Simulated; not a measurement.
# 1T-ZnBr2 bilayer (AA) in a perpendicular field, part 3 of 5

What dipole does a perpendicular field induce in the 1T-ZnBr2 bilayer (AA), and does the gap follow? A positive field points along +c.

Plane-wave DFT, PBE-D3(BJ), built-in PAW (the session's first sound run).

So far, gap on the k-mesh (eV): step 2 (relaxation) 3.40; step 4 (single point, field 0.05 V/Å) 3.37; step 5 (atoms held, field -0.05 V/Å) 3.37; step 6 (single point, field 0.1 V/Å) 3.31; step 7 (single point, field 0.2 V/Å) 3.15.

### Step 8. Single point, field 0.3 V/Å

The input, input.yaml:

```yaml
crystal:
  lattice:
    - [3.7445244727, 0.0, 0.0]
    - [-1.8722622363, 3.2428533184, 0.0]
    - [0.0, 0.0, 27.2222969501]
  atoms:
    - { symbol: Br, position: [0.6666666667, 0.3333333333, 0.3306113373] }
    - { symbol: Zn, position: [0.0, 0.0, 0.3854233633] }
    - { symbol: Br, position: [0.3333333333, 0.6666666667, 0.4400561403] }
    - { symbol: Br, position: [0.6666666667, 0.3333333333, 0.5599438597] }
    - { symbol: Zn, position: [0.0, 0.0, 0.6145766367] }
    - { symbol: Br, position: [0.3333333333, 0.6666666667, 0.6693886627] }
kpoints:
  mp_grid: { grid: [18, 18, 1] }
  band_path:
    path: [[0, 0, 0], [0.5, 0, 0], [0.33333333, 0.33333333, 0], [0, 0, 0]]
    npoints: 16
hamiltonian:
  xc: pbe
  dispersion: d3bj
scf:
  occupations: { method: fermi_dirac, width: 0.05 }
  convergence: { dr2_threshold: 1.0e-10 }
efield:
  axis: 3
  dipole_correction: true
  ramp_position: 0.957
  ramp_width: 0.0861
  amplitude: 0.3
output:
  dos: { projected: true, e_range: [-6, 5] }
  bader: true
  write_potential: true
  write_density: true
  volumetric_format: npy
  elf: true
```

Command:

```
$ dft run input.yaml --threads 4 --pin off --max-ram 12288MiB --backend cpu --events-out ev --progress --plain --runs-dir out
```

Numbers of over 12 decimals in the logs are rounded to 6 here.

What it wrote:

```text
[...]
Crystal: 6 atoms, lattice volume = 330.559 Å³
Basis set: ecut = 420 eV, 6475 PW (Γ)
Bands: 32, of which v1, the nominal top of the filled ones, is band 26 counted from 1 (25 counted from 0)
Symmetry: 6 space group operations
k-points: 37 of 324 (time reversal used)
[...]
k-point 36: bands = [... 22 lower, -3.0898, -3.0472, -2.5046, -2.4352, 1.8367, 2.4353, 5.0963, 5.1789, ... 2 higher]
--- Bader charges: 6 sites ---
  site symbol  charge [e]  shift [e]
     0     Br     -0.5091     0.0012
     1     Zn      0.9913     0.0023
     2     Br     -0.4859     0.0012
     3     Br     -0.5042     0.0012
     4     Zn      0.9918     0.0023
     5     Br     -0.4838     0.0012
  estimated error of the sums over rays = 3.4e-4 e
[key lines of the parts left out:]
SCF converged after 12 iterations
Free energy (F): -17777.107167 eV
Fermi energy:    -0.358062 eV
Dipole field:    D = 0.101302 V/Å  (p = 0.185057 e·Å, saw-weighted, corrected)
```

Wall time 20 s (4 threads of AMD EPYC 9R14 (Zen 4), shared host); peak memory 0.88 GiB; 78 s of CPU time.

The dipole is 0.185 e·Å, and the gap 2.980 eV.

### Step 9. Response, atoms held

This step: plane-wave DFT, PBE-D3(BJ), built-in PAW; response to a field along the normal, atoms held.

The dipoles give the slope, and the difference of two potentials shows where the field is screened.

Numbers from this step:

| Quantity | Value |
| --- | --- |
| equivalent conductor thickness p/(ε₀AE) | 9.189 Å |
| distance between the outer atoms | 9.222 Å |

Table of dipole of the cell by applied field:

```
applied field (V/Å)  dipole of the cell (e·Å)
             -0.050                   -0.0308
              0.000                         0
              0.050                    0.0308
              0.100                    0.0617
              0.200                     0.123
              0.300                     0.185
```

Local field over the applied field, running mean. From the potentials at -0.05 and 0.05 V/Å; running mean over 2.5 Å. Table of local field over applied field by z:

```
z (Å)  local field over applied field
    5                           0.998
    6                           0.975
    7                           0.831
    8                           0.508
    9                           0.221
   10                           0.152
   11                           0.153
   12                           0.218
   13                           0.413
   14                           0.441
   15                           0.256
   16                           0.157
   17                           0.148
   18                           0.189
   19                           0.431
   20                           0.769
   21                           0.960
   22                           0.996
   23                           1.000
```

The induced electron density oscillates, so the rows of the table below give means over windows of 2.98 Å about each position, cut where the curve ends. Its maxima inside the range that stand out by 2 % of the span (Å: e/Å³ per V/Å): 8.1: 0.00361, 11.1: 0.00148, 14.3: 0.00307, 17.3: 0.00150. Its minima: 9.9: -0.00150, 12.9: -0.00307, 16.2: -0.00148, 19.1: -0.00361.

Electrons, planar mean, per unit field. The induced electron density by z; means over each step:

```
z (Å)  induced electron density (e/Å³ per V/Å)
 5.60                                   1.8e-4
 8.58                                  0.00132
11.56                                  -6.0e-4
14.54                                   7.3e-4
17.52                                  -4.7e-4
20.50                                 -0.00116
```

The smaller of the gaps on the path and on the k-mesh, counted as 0 under 0.03 eV; in a wide-gap layer a fall can come from a state in the tilted vacuum. Table of gap by applied field:

```
applied field (V/Å)  gap (eV)
             -0.050      3.37
              0.000      3.39
              0.050      3.37
              0.100      3.31
              0.200      3.15
              0.300      2.98
```

By hand: between -0.05 and 0.05 V/Å the dipole changes by 0.06166 e·Å, a slope of 0.6166 e·Å²/V. A perfect conductor of thickness t has p = ε₀AEt, so t = 180.95 × 0.6166 / 12.143 = 9.19 Å (e/ε₀ = 180.95 V·Å, A in Å²).

The induced dipole is that of a conductor 9.19 Å thick.

### Step 10. Relaxing in the field, field 0.1 V/Å

This step: plane-wave DFT, PBE-D3(BJ), built-in PAW.

Now the atoms may follow the field. A weak field makes forces of meV/Å to tens of meV/Å, so the force tolerance is set well below the usual one.

input.yaml, the sections that differ from step 8:

```yaml
kpoints:
  mp_grid: { grid: [12, 12, 1] }
efield:
  axis: 3
  dipole_correction: true
  ramp_position: 0.9596
  ramp_width: 0.0808
  amplitude: 0.1
relax:
  f_tol: 0.001
  max_steps: 60
output:
  write_potential: true
  write_density: true
  volumetric_format: npy
# crystal, hamiltonian, scf: as in step 8
```

What it wrote:

```text
[...]
Crystal: 6 atoms, lattice volume = 330.559 Å³
Basis set: ecut = 420 eV, 6475 PW (Γ), exchange–correlation on 54×54×384 points (8 copies of the dense FFT grid, shifted against one another)
Bands: 32, of which v1, the nominal top of the filled ones, is band 26 counted from 1 (25 counted from 0)
Symmetry: 6 space group operations
k-points: 19 of 144 (time reversal used)
[...]
SCF iter   1: F=—  HF=-17777.821840 eV  |F-HF|=—  |Δ(HF+E_count)|=         —  Δρ=1.87e-2  dr2=2.46e0  ethr=3.10e-3  p=0.075 e·Å  D=4.11e-2 V/Å  ΔV_dip=-1.12 eV  dr2_dipole=8.07e-4  V_vac-E_F(+/−)=5.72/4.40 eV  ⟨swp⟩=13.8  Hψ=3863  notcnv=0
[...]
SCF iter  12: F=-17777.082298 eV  HF=-17777.082298 eV  |F-HF|=4.00e-11  |Δ(HF+E_count)|=  2.62e-10  Δρ=9.27e-8  dr2=4.63e-11  ethr=1.00e-12  p=0.062 e·Å  D=3.38e-2 V/Å  ΔV_dip=-0.92 eV  dr2_dipole=1.13e-12  V_vac-E_F(+/−)=5.95/4.43 eV  ⟨swp⟩=7.8  Hψ=3678  notcnv=0
SCF 1 converged in 12 iterations: F = -17777.082298 eV  dr2 = 4.63e-11
[...]
relax step   1: F+E_penalty+E_count = -17777.08229832 eV  Δ(F+E_penalty+E_count) = +0.000e0 eV  max|allowed force component| = 4.165e-2 eV/Å  Δτ_max = 0.0000 Å  (12 SCF iters, accepted)
[...]
SCF iter   8: F=-17777.082513 eV  HF=-17777.082513 eV  |F-HF|=4.00e-11  |Δ(HF+E_count)|=  1.89e-10  Δρ=9.95e-8  dr2=7.52e-11  ethr=1.00e-12  p=0.066 e·Å  D=3.62e-2 V/Å  ΔV_dip=-0.99 eV  dr2_dipole=8.19e-14  V_vac-E_F(+/−)=5.92/4.47 eV  ⟨swp⟩=8.0  Hψ=4003  notcnv=0
SCF 2 converged in 8 iterations: F = -17777.082513 eV  dr2 = 7.52e-11
relax step   2: F+E_penalty+E_count = -17777.08251272 eV  Δ(F+E_penalty+E_count) = -2.144e-4 eV  max|allowed force component| = 2.111e-3 eV/Å  Δτ_max = 0.0063 Å  (8 SCF iters, accepted)
SCF iter   1: F=—  HF=-17777.082371 eV  |F-HF|=—  |Δ(HF+E_count)|=         —  Δρ=1.12e-4  dr2=1.82e-5  ethr=4.65e-6  p=0.066 e·Å  D=3.62e-2 V/Å  ΔV_dip=-0.99 eV  dr2_dipole=2.39e-7  V_vac-E_F(+/−)=5.92/4.47 eV  ⟨swp⟩=2.0  Hψ=1211  notcnv=0  defer=31
[...]
SCF iter   7: F=-17777.082513 eV  HF=-17777.082513 eV  |F-HF|=0.00e0  |Δ(HF+E_count)|=  6.18e-11  Δρ=5.98e-8  dr2=9.99e-12  ethr=1.00e-12  p=0.066 e·Å  D=3.61e-2 V/Å  ΔV_dip=-0.98 eV  dr2_dipole=3.77e-13  V_vac-E_F(+/−)=5.92/4.47 eV  ⟨swp⟩=8.0  Hψ=3609  notcnv=0
SCF 3 converged in 7 iterations: F = -17777.082513 eV  dr2 = 9.99e-12
relax step   3: F+E_penalty+E_count = -17777.08251295 eV  Δ(F+E_penalty+E_count) = -2.393e-7 eV  max|allowed force component| = 2.352e-3 eV/Å  Δτ_max = 0.0028 Å  (7 SCF iters, accepted)
SCF iter   1: F=—  HF=-17777.082368 eV  |F-HF|=—  |Δ(HF+E_count)|=         —  Δρ=5.44e-5  dr2=4.37e-6  ethr=8.24e-8  p=0.066 e·Å  D=3.61e-2 V/Å  ΔV_dip=-0.98 eV  dr2_dipole=3.58e-8  V_vac-E_F(+/−)=5.92/4.47 eV  ⟨swp⟩=3.1  Hψ=1517  notcnv=0  defer=31
[...]
SCF iter   7: F=-17777.082514 eV  HF=-17777.082514 eV  |F-HF|=1.46e-11  |Δ(HF+E_count)|=  1.82e-11  Δρ=9.36e-8  dr2=1.91e-11  ethr=1.00e-12  p=0.066 e·Å  D=3.61e-2 V/Å  ΔV_dip=-0.98 eV  dr2_dipole=3.76e-16  V_vac-E_F(+/−)=5.92/4.47 eV  ⟨swp⟩=7.0  Hψ=3282  notcnv=0
SCF 4 converged in 7 iterations: F = -17777.082514 eV  dr2 = 1.91e-11
relax step   4: F+E_penalty+E_count = -17777.08251442 eV  Δ(F+E_penalty+E_count) = -1.468e-6 eV  max|allowed force component| = 3.326e-4 eV/Å  Δτ_max = 0.0014 Å  (7 SCF iters, accepted)
[...]
the band table was solved once a step of the walk had ended and its energy, with any forces and stress, was formed, with the checks that follow a solve (3693 applications of the Hamiltonian). They found nothing against the state; the energy, forces and stress were not computed again (output.eigenvalues in the input reference)
[...]
SCF converged after 7 iterations
Free energy (F): -17777.082514 eV
[...]
Internal energy: -17777.082514 eV  (E = F + TS)
E sigma→0 (E₀):  -17777.082514 eV
Fermi energy:    -0.371212 eV
Dipole field:    D = 0.036095 V/Å  (p = 0.065937 e·Å, saw-weighted, corrected)
Work function:   not extracted (applied field tilts the vacuum); planar V_es + V_field profile in the machine report
[...]
--- Forces (eV/Å), atoms counted from 1 ---
  atom   1  Br     0.00000000     0.00000000    -0.00006856
  atom   2  Zn    -0.00000000    -0.00000000     0.00017493
  atom   3  Br     0.00000000    -0.00000000    -0.00010517
  atom   4  Br     0.00000000     0.00000000     0.00011238
  atom   5  Zn     0.00000000     0.00000000     0.00022310
  atom   6  Br    -0.00000000    -0.00000000    -0.00033175
  max |Σ_I F_I| component: 4.91e-6 eV/Å
--- Band table (eV; the first three rows and the last of 19) ---
  k-point 0: bands = [... 22 lower, -2.2319, -2.2319, -2.0922, -2.0922, 1.2721, 1.8696, 3.3611, 3.5059, ... 2 higher]
  k-point 1: bands = [... 22 lower, -2.4378, -2.3040, -2.2153, -2.0716, 1.5788, 2.0655, 3.6899, 3.8408, ... 2 higher]
  k-point 2: bands = [... 22 lower, -2.7700, -2.5078, -2.2323, -2.0810, 2.0944, 2.3412, 4.0828, 4.3170, ... 2 higher]
  k-point 18: bands = [... 22 lower, -2.9487, -2.9481, -2.5962, -2.5821, 1.9608, 2.3179, 5.2177, 5.2298, ... 2 higher]
--- Relaxed structure (4 steps of the walk, 4 accepted, 0 SCFs on fresh bases) ---
  F+E_penalty+E_count = -17777.08251442 eV   max|allowed force component| = 3.326e-4 eV/Å
  atoms:
    - { symbol: Br, position: [0.666667, 0.333333, 0.330596] }
    - { symbol: Zn, position: [0, 0, 0.385601] }
    - { symbol: Br, position: [0.333333, 0.666667, 0.440041] }
    - { symbol: Br, position: [0.666667, 0.333333, 0.559833] }
    - { symbol: Zn, position: [0, 0, 0.614653] }
    - { symbol: Br, position: [0.333333, 0.666667, 0.669276] }
```

Wall time 11 s (4 threads); peak memory 0.69 GiB; 43 s of CPU time.

Hardly anything moved in the relaxation; the energy changed by under 0.2 meV an atom.

This step gave:

* gap on the k-mesh: 3.339 eV
* dipole along the normal: 0.06594 e·Å

The relaxation took 4 steps and lowered the energy by 2.2e-4 eV; the largest force on the free atoms ends at 3.3e-4 eV/Å.

The dipole is 0.0659 e·Å, and the gap on the mesh 3.339 eV.

### Step 11. Relaxing in the field, field -0.1 V/Å

The opposite sign, again from the field-free geometry; the difference of the two cancels what relaxes without a field.

input.yaml: that of step 10 with these lines changed.

```diff
@@ -25,3 +25,3 @@
   ramp_width: 0.0808
-  amplitude: 0.1
+  amplitude: -0.1
 relax:
```

What it wrote:

```text
[...]
Crystal: 6 atoms, lattice volume = 330.559 Å³
Basis set: ecut = 420 eV, 6475 PW (Γ), exchange–correlation on 54×54×384 points (8 copies of the dense FFT grid, shifted against one another)
Bands: 32, of which v1, the nominal top of the filled ones, is band 26 counted from 1 (25 counted from 0)
Symmetry: 6 space group operations
k-points: 19 of 144 (time reversal used)
[...]
F+E_penalty+E_count = -17777.08251442 eV   max|allowed force component| = 3.325e-4 eV/Å
  atoms:
    - { symbol: Br, position: [0.666667, 0.333333, 0.330724] }
    - { symbol: Zn, position: [0, 0, 0.385347] }
    - { symbol: Br, position: [0.333333, 0.666667, 0.440167] }
    - { symbol: Br, position: [0.666667, 0.333333, 0.559959] }
    - { symbol: Zn, position: [0, 0, 0.614399] }
    - { symbol: Br, position: [0.333333, 0.666667, 0.669404] }
[key lines of the parts left out:]
SCF converged after 7 iterations
Free energy (F): -17777.082514 eV
Fermi energy:    -0.371212 eV
Dipole field:    D = -0.036095 V/Å  (p = -0.065937 e·Å, saw-weighted, corrected)
```

Elapsed: 12 s, on 4 threads; peak memory 0.7 GiB; 43 s of CPU time.

Hardly anything moved in the relaxation; the energy changed by under 0.2 meV an atom.

This step gave:

- dipole along the normal: -0.06594 e·Å

The relaxation took 4 steps and lowered the energy by 2.2e-4 eV; the largest force on the free atoms ends at 3.3e-4 eV/Å.

The dipole is -0.0659 e·Å, and the gap on the mesh 3.339 eV.

### Step 12. Response, atoms relaxed

This step: plane-wave DFT, PBE-D3(BJ), built-in PAW; response to a field along the normal, atoms relaxed.

The same analysis on the two relaxed runs holds the ionic part too; their mesh is coarser, so small differences from the held value can come from that.

Numbers from this step:

```
equivalent conductor thickness p/(ε₀AE) : 9.826 Å
distance between the outer atoms        : 9.220 Å
```

Table of dipole of the cell by applied field:

```
applied field (V/Å)  dipole of the cell (e·Å)
            -0.1000                   -0.0659
             0.1000                    0.0659
```

Local field over the applied field, running mean. From the potentials at -0.1 and 0.1 V/Å; running mean over 2.5 Å. Table of local field over applied field by z:

z (Å), local field over applied field and a bar from the least value:
```
        5      0.997 ##############################
        6      0.972 #############################
        7      0.736 #######################
        8      0.622 #####################
        9      0.287 ############
       10     -0.149 #
       11     -0.143 #
       12      0.287 ############
       13      0.480 #################
       14      0.384 ###############
       15      0.403 ###############
       16     -0.019 #####
       17     -0.199 
       18      0.168 #########
       19      0.621 #####################
       20      0.652 #####################
       21      0.954 #############################
       22      0.996 ##############################
       23      1.000 ##############################
```

The induced electron density oscillates, so the rows of the table below give means over windows of 2.55 Å about each position, cut where the curve ends. Its maxima inside the range that stand out by 2 % of the span (Å: e/Å³ per V/Å): 8.2: 0.0101, 10.8: 0.102, 14.5: 0.00962, 17.0: 0.101. Its minima: 10.2: -0.101, 12.8: -0.00962, 16.4: -0.102, 19.0: -0.0101.

Electrons, planar mean, per unit field. Induced electron density against z; means over each step:

```
z (Å)  induced electron density (e/Å³ per V/Å)
 5.39                                   9.0e-5
 7.94                                  0.00383
10.49                                  -4.9e-5
13.04                                 -0.00187
15.59                                  -0.0146
18.14                                   0.0138
20.69                                 -0.00117
```

The induced dipole is that of a conductor 9.83 Å thick.

### Step 13. Same geometry, cutoff 420 eV, functional LDA

This step: plane-wave DFT, LDA, built-in PAW.

The geometry is kept and the functional is LDA; other changes against the main runs: SCF threshold 1.0e-10 → 1.0e-09 eV, k-mesh 18×18×1 → 6×6×1 and no dispersion term, which doesn't act on the electrons.

input.yaml: that of step 11 with these lines changed.

```diff
@@ -13,9 +13,8 @@
 kpoints:
-  mp_grid: { grid: [12, 12, 1] }
+  mp_grid: { grid: [6, 6, 1] }
 hamiltonian:
-  xc: pbe
-  dispersion: d3bj
+  xc: lda
 scf:
   occupations: { method: fermi_dirac, width: 0.05 }
-  convergence: { dr2_threshold: 1.0e-10 }
+  convergence: { dr2_threshold: 1.0e-09 }
 efield:
@@ -25,6 +24,3 @@
   ramp_width: 0.0808
-  amplitude: -0.1
-relax:
-  f_tol: 0.001
-  max_steps: 60
+  amplitude: 0.1
 output:
```

What it wrote:

```text
[...]
Crystal: 6 atoms, lattice volume = 330.559 Å³
Basis set: ecut = 420 eV, 6475 PW (Γ)
Bands: 32, of which v1, the nominal top of the filled ones, is band 26 counted from 1 (25 counted from 0)
Symmetry: 6 space group operations
k-points: 7 of 36 (time reversal used)
[...]
SCF iter   1: F=—  HF=-17273.249239 eV  |F-HF|=—  |Δ(HF+E_count)|=         —  Δρ=1.81e-2  dr2=2.28e0  ethr=3.10e-3  p=0.075 e·Å  D=4.11e-2 V/Å  ΔV_dip=-1.12 eV  dr2_dipole=7.92e-4  V_vac-E_F(+/−)=6.13/4.81 eV  ⟨swp⟩=14.6  Hψ=1437  notcnv=0
[...]
SCF iter  11: F=-17272.507161 eV  HF=-17272.507161 eV  |F-HF|=1.02e-9  |Δ(HF+E_count)|=   3.09e-9  Δρ=5.23e-7  dr2=8.20e-10  ethr=1.92e-12  p=0.062 e·Å  D=3.40e-2 V/Å  ΔV_dip=-0.93 eV  dr2_dipole=2.93e-12  V_vac-E_F(+/−)=6.28/4.77 eV  ⟨swp⟩=12.1  Hψ=947  notcnv=0
SCF 1 converged in 11 iterations: F = -17272.507161 eV  dr2 = 8.20e-10
[...]
SCF converged after 11 iterations
Free energy (F): -17272.507161 eV
[...]
Internal energy: -17272.507161 eV  (E = F + TS)
E sigma→0 (E₀):  -17272.507161 eV
Fermi energy:    -0.734862 eV
Dipole field:    D = 0.034040 V/Å  (p = 0.062184 e·Å, saw-weighted, corrected)
Work function:   not extracted (applied field tilts the vacuum); planar V_es + V_field profile in the machine report
[...]
--- Band table (eV; the first three rows and the last of 7) ---
  k-point 0: bands = [... 22 lower, -2.4822, -2.4822, -2.3158, -2.3158, 0.7665, 1.4117, 2.8623, 3.0287, ... 2 higher]
  k-point 1: bands = [... 22 lower, -3.0044, -2.7468, -2.4834, -2.3064, 1.6432, 1.9188, 3.6585, 3.8983, ... 2 higher]
  k-point 2: bands = [... 22 lower, -3.0601, -2.7342, -2.6243, -2.4322, 1.2535, 1.5395, 3.6457, 3.9658, ... 2 higher]
  k-point 6: bands = [... 22 lower, -3.2206, -3.2098, -2.8454, -2.8192, 1.5378, 1.9211, 4.7823, 4.8124, ... 2 higher]
```

It took 2.3 s on 4 threads; peak memory 0.6 GiB; 7.8 s of CPU time.

Numbers from this step:

```yaml
dipole_along_the_normal: 0.06218 e·Å
```

The dipole is 0.0622 e·Å.

### Step 14. Same geometry, cutoff 420 eV, functional LDA (run 2)

The same run in the opposite field.

input.yaml: that of step 13 with these lines changed.

```diff
@@ -24,3 +24,3 @@
   ramp_width: 0.0808
-  amplitude: 0.1
+  amplitude: -0.1
 output:
```

What it wrote:

```text
[...]
Crystal: 6 atoms, lattice volume = 330.559 Å³
Basis set: ecut = 420 eV, 6475 PW (Γ)
Bands: 32, of which v1, the nominal top of the filled ones, is band 26 counted from 1 (25 counted from 0)
Symmetry: 6 space group operations
k-points: 7 of 36 (time reversal used)
[...]
k-point 0: bands = [... 22 lower, -2.4822, -2.4822, -2.3158, -2.3158, 0.7665, 1.4117, 2.8624, 3.0287, ... 2 higher]
  k-point 1: bands = [... 22 lower, -3.0044, -2.7468, -2.4834, -2.3063, 1.6432, 1.9188, 3.6585, 3.8983, ... 2 higher]
  k-point 2: bands = [... 22 lower, -3.0601, -2.7341, -2.6243, -2.4322, 1.2535, 1.5395, 3.6457, 3.9658, ... 2 higher]
  k-point 6: bands = [... 22 lower, -3.2206, -3.2098, -2.8454, -2.8192, 1.5378, 1.9211, 4.7823, 4.8124, ... 2 higher]
[key lines of the parts left out:]
SCF converged after 11 iterations
Free energy (F): -17272.507161 eV
Fermi energy:    -0.734854 eV
Dipole field:    D = -0.034038 V/Å  (p = -0.062181 e·Å, saw-weighted, corrected)
```

Elapsed: 2.1 s, on 4 threads; peak memory 0.62 GiB.

The dipole is -0.0622 e·Å.

### Step 15. Response at this level

This step: plane-wave DFT, LDA, built-in PAW; response to a field along the normal, atoms held.

The two signs of the field give the slope at this level.

Numbers from this step:

```yaml
equivalent_conductor_thickness_p_eps_0ae: 9.266 Å
distance_between_the_outer_atoms: 9.222 Å
```

The induced dipole is that of a conductor 9.27 Å thick.

(Part 3 of 5 ends here.)

[Logs are printed without paths, hosts, clocks, repeated set-up lines and the standing remarks that a program may print on its own settings, such as how far it seeks lower states.]

[Hosts, paths, dates, database ids (printed as entryN), source tags and the programs' standing remarks are cut or masked in the printed files.]

[Maps of the electrostatic potential energy from the program leave out the sawtooth potential of an applied field or a dipole correction, so their vacuum need not be flat; planar profiles and work functions include it.]
